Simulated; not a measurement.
# GeH/GeH/GeH (chair multilayer): the gap up the ladder of methods

Which level of theory is worth its cost for the gap of GeH/GeH/GeH (chair multilayer)?

Program: an electronic-structure code. Level of theory: density functionals, hybrids and G0W0, plane waves, PAW. Results are calculated unless marked as measured.

Most raw output is cut from this account.

### Step 1. Set-up

The cell holds 12 atoms: 6 Ge and 6 H. Its edges and angles: a = 4.048 Å, b = 4.048 Å, c = 50.200 Å, α = 90.0°, β = 90.0°, γ = 120.0°. Regions: layer 1 (GeH), 4 atoms (2 Ge and 2 H); layer 2 (GeH), 4 atoms (2 Ge and 2 H); layer 3 (GeH), 4 atoms (2 Ge and 2 H). Vacuum lies along c.

The structure was relaxed with PBE-D3(BJ). At the settings of the band run the largest force is still 0.05 eV/Å. The runs that relaxed it are not among those shown. The Coulomb interaction is cut off across the vacuum.

### Step 2. PBE on the 6×6×1 mesh

The cheap functional maps the bands first; the places of the edges decide which points the dearer methods must see.

This step: DFT, PBE, plane waves, PAW; PAW set soft_1.

input.yaml

```yaml
crystal:
  lattice:
    - [4.0482442439, 0.0, 0.0]
    - [-2.024122122, 3.505882356, 0.0]
    - [0.0, 0.0, 50.2]
  atoms:
    - { symbol: Ge, position: [0.3333333333, 0.6666666667, 0.4112319098] }
    - { symbol: Ge, position: [0.6666666667, 0.3333333333, 0.3966065444] }
    - { symbol: H, position: [0.3333333333, 0.6666666667, 0.4420384565] }
    - { symbol: H, position: [0.6666666667, 0.3333333333, 0.3657228856] }
    - { symbol: Ge, position: [0.3333333333, 0.6666666667, 0.5072581093] }
    - { symbol: Ge, position: [0.6666666667, 0.3333333333, 0.4927418907] }
    - { symbol: H, position: [0.3333333333, 0.6666666667, 0.5380707984] }
    - { symbol: H, position: [0.6666666667, 0.3333333333, 0.4619292016] }
    - { symbol: Ge, position: [0.3333333333, 0.6666666667, 0.6033934556] }
    - { symbol: Ge, position: [0.6666666667, 0.3333333333, 0.5887680902] }
    - { symbol: H, position: [0.3333333333, 0.6666666667, 0.6342771144] }
    - { symbol: H, position: [0.6666666667, 0.3333333333, 0.5579615435] }
  periodic: [true, true, false]
kpoints:
  mp_grid: { grid: [6, 6, 1] }
  band_path:
    path:
      - [0, 0, 0]
      - [0.5, 0, 0]
      - [0.3333333333333, 0.3333333333333, 0]
      - [0, 0, 0]
    npoints: 10
hamiltonian:
  xc: pbe
  pseudopotentials: { kind: paw, paw: { folder: soft_1 } }
scf:
  occupations: { method: fermi_dirac, width: 0.02 }
  n_extra_bands: 8
output:
  eigenvalues: true
  forces: true
  stress: true
  write_density: true
  write_potential: true
  elf: true
  volumetric_format: npy
```

Started as:

```sh
> dft run input.yaml --threads 4 --pin off --max-ram 17510MiB --backend cpu --events-out ev --progress --plain --runs-dir out
```

Wall time 4.8 s (4 threads of AMD EPYC 9R45, shared host); peak memory 1.6 GiB; 18 s of CPU time.

Numbers from this step:

```yaml
filled_bands: 45
gap: 0.9033 eV
valence_top_at: Γ
conduction_bottom_at: Γ
least_direct_gap: 0.9033 eV
cell_height: 50.20 Å
thickness_between_outer_atoms: 13.48 Å
ionisation_potential_top_face: 4.888 eV
electron_affinity_top_face: 3.985 eV
```

The gap is direct, at Γ.

### Step 3. PBE+SOC on the 6×6×1 mesh

The many-body steps leave out spin-orbit coupling, so its effect is taken from a two-component run, with twice the bands.

This step: DFT, PBE with spin-orbit coupling, plane waves, PAW; PAW set soft_1.

Changes to input.yaml since step 2:

```diff
@@ -22,14 +22,13 @@
   band_path:
-    path:
-      - [0, 0, 0]
-      - [0.5, 0, 0]
-      - [0.3333333333333, 0.3333333333333, 0]
-      - [0, 0, 0]
-    npoints: 10
+    path: [[0.0, 0.0, 0.0], [0.5, 0.0, 0.0], [0.3333333333, 0.3333333333, 0.0]]
+    npoints: 1
 hamiltonian:
   xc: pbe
-  pseudopotentials: { kind: paw, paw: { folder: soft_1 } }
+  pseudopotentials: { kind: paw_fr, paw: { folder: soft_1 } }
 scf:
   occupations: { method: fermi_dirac, width: 0.02 }
-  n_extra_bands: 8
+  n_extra_bands: 16
+magnetization:
+  noncollinear: true
+  spin_orbit: true
 output:
@@ -38,5 +37 @@
   stress: true
-  write_density: true
-  write_potential: true
-  elf: true
-  volumetric_format: npy
```

The job ended after 20 s (4 threads; peak memory 4.3 GiB; 77 s of CPU time).

Numbers from this step:

* gap: 0.8096 eV
* valence top at: Γ
* conduction bottom at: Γ
* least direct gap: 0.8096 eV
* cell height: 50.20 Å
* thickness between outer atoms: 13.48 Å
* ionisation potential (top face): 4.792 eV
* electron affinity (top face): 3.983 eV

The gap stands −0.09 eV against PBE.

### Step 4. HSE06 on the 3×3×1 mesh

The screened hybrid is the usual rung above semilocal functionals: a quarter of exact exchange, cut off beyond a few ångström.

This step: DFT, HSE06, plane waves, PAW; PAW set soft_1.

Changes to input.yaml since step 3:

```diff
@@ -20,3 +20,3 @@
 kpoints:
-  mp_grid: { grid: [6, 6, 1] }
+  mp_grid: { grid: [3, 3, 1] }
   band_path:
@@ -25,13 +25,8 @@
 hamiltonian:
-  xc: pbe
-  pseudopotentials: { kind: paw_fr, paw: { folder: soft_1 } }
+  xc: hse06
+  pseudopotentials: { kind: paw, paw: { folder: soft_1 } }
 scf:
-  occupations: { method: fermi_dirac, width: 0.02 }
-  n_extra_bands: 16
-magnetization:
-  noncollinear: true
-  spin_orbit: true
+  occupations: { method: fixed }
+  n_extra_bands: 8
 output:
   eigenvalues: true
-  forces: true
-  stress: true
```

Elapsed: 71 s, on 4 threads; peak memory 6.4 GiB.

Numbers from this step:

| Quantity | Value |
| --- | --- |
| gap | 1.797 eV |
| valence top at | Γ |
| conduction bottom at | Γ |
| least direct gap | 1.797 eV |
| ionisation potential (top face) | 5.277 eV |
| electron affinity (top face) | 3.480 eV |

The gap stands +0.89 eV against PBE.

### Step 5. G0W0@PBE, 3×3×1 mesh, 571 empty bands, screening to 50 eV, PAW set soft_1 files

G0W0 replaces the xc potential by the self-energy, built once from these orbitals. Only a window of levels is corrected, while the sums run over the empty bands that the input names. This step takes PAW set soft_1 files.

This step: G0W0 on PBE, plane waves, PAW; PAW set soft_1.

Changes to input.yaml since step 4:

```diff
@@ -21,7 +21,4 @@
   mp_grid: { grid: [3, 3, 1] }
-  band_path:
-    path: [[0.0, 0.0, 0.0], [0.5, 0.0, 0.0], [0.3333333333, 0.3333333333, 0.0]]
-    npoints: 1
 hamiltonian:
-  xc: hse06
+  xc: pbe
   pseudopotentials: { kind: paw, paw: { folder: soft_1 } }
@@ -29,4 +26,8 @@
   occupations: { method: fixed }
-  n_extra_bands: 8
-output:
-  eigenvalues: true
+  convergence: { dr2_threshold: 1.0e-10 }
+gw:
+  n_empty_bands: 571
+  ecut_chi: 50.0
+  qp_bands: [v4, c4]
+  qp_kpoints: band_edges
+  screening: { model: contour_deformation }
```

Wall time 35 s (4 threads); peak memory 4.4 GiB; 2.2 min of CPU time.

This step gave:

- bands summed: 616
- plane waves in the screening matrix: 591
- G0W0 gap on the mesh: 1.517 eV
- k of the valence top: 0, 0, 0
- k of the conduction bottom: 0, 0, 0
- starting gap on the mesh: 0.8815 eV
- least direct G0W0 gap on the computed points: 1.517 eV

The gap on the mesh goes from 0.88 eV to 1.52 eV, a correction of +0.64 eV. Between the two edge states, bare exchange in place of the xc potential would open the gap by 6.24 eV, and correlation takes back 5.61 eV. The start differs from the 0.90 eV found before because the density comes from another mesh.

### Step 6. Gap and cost by level

Times are wall times on 4 threads of AMD EPYC 9R45, shared host, good to a factor of about two. G0W0 rows are gaps on the mesh, lowered by the amount that the mesh misses the start's edges, a rough step that assumes the same correction there, and left as they are where G0W0 moved an edge. Each GW time includes its own self-consistent start, and the row with a band path holds that path's cost.

```
   level   mesh  empty bands, cutoff  gap (eV)  least direct gap (eV)   time
     PBE  6×6×1                    -      0.90                   0.90  4.8 s
 PBE+SOC  6×6×1                    -      0.81                   0.81   20 s
   HSE06  3×3×1                    -      1.80                   1.80   71 s
G0W0@PBE  3×3×1           571, 50 eV      1.52                      -   35 s
```

### Step 7. What came out

| Property | Result |
| --- | --- |
| PBE | 0.90 eV |
| PBE+SOC | 0.81 eV |
| HSE06 | 1.80 eV |
| G0W0@PBE | 1.52 eV (616 bands) |
| how G0W0 is read | gap on the mesh, lowered by the amount that the mesh misses the start's edges, a rough step that assumes the same correction there |
| known limits | not at the basis limit; coarse mesh for a sheet; no spin-orbit coupling |

No functional comes within 0.25 eV of G0W0@PBE. Of the functionals, HSE06 lies nearest G0W0@PBE (+0.28 eV), at 2.0 times its time. Spin-orbit coupling changes the PBE gap by −0.09 eV; only rows marked SOC hold it. Bands and cutoff are finite, so the gap is not at the basis limit. The miss can reach some tenths of an eV and take either sign; the mesh is an error of its own. The mesh in the plane is coarse for a sheet; gap and any exciton binding can still move on denser ones.

[Paths, hosts, dates, memory and timing lines, banners, echoed tables and standing remarks are left out of the program output.]

[Logs are printed without paths, hosts, clocks, repeated set-up lines and the standing remarks that a program may print on its own settings, such as how far it seeks lower states.]

[Runs of the session that timed out or met a known fault of the program may be left out.]

[Cells called generated may have been cut or substituted from an entry of the Crystallography Open Database or the Materials Project.]

[Hosts, paths, dates, database ids (printed as entryN), source tags and the programs' standing remarks are cut or masked in the printed files.]
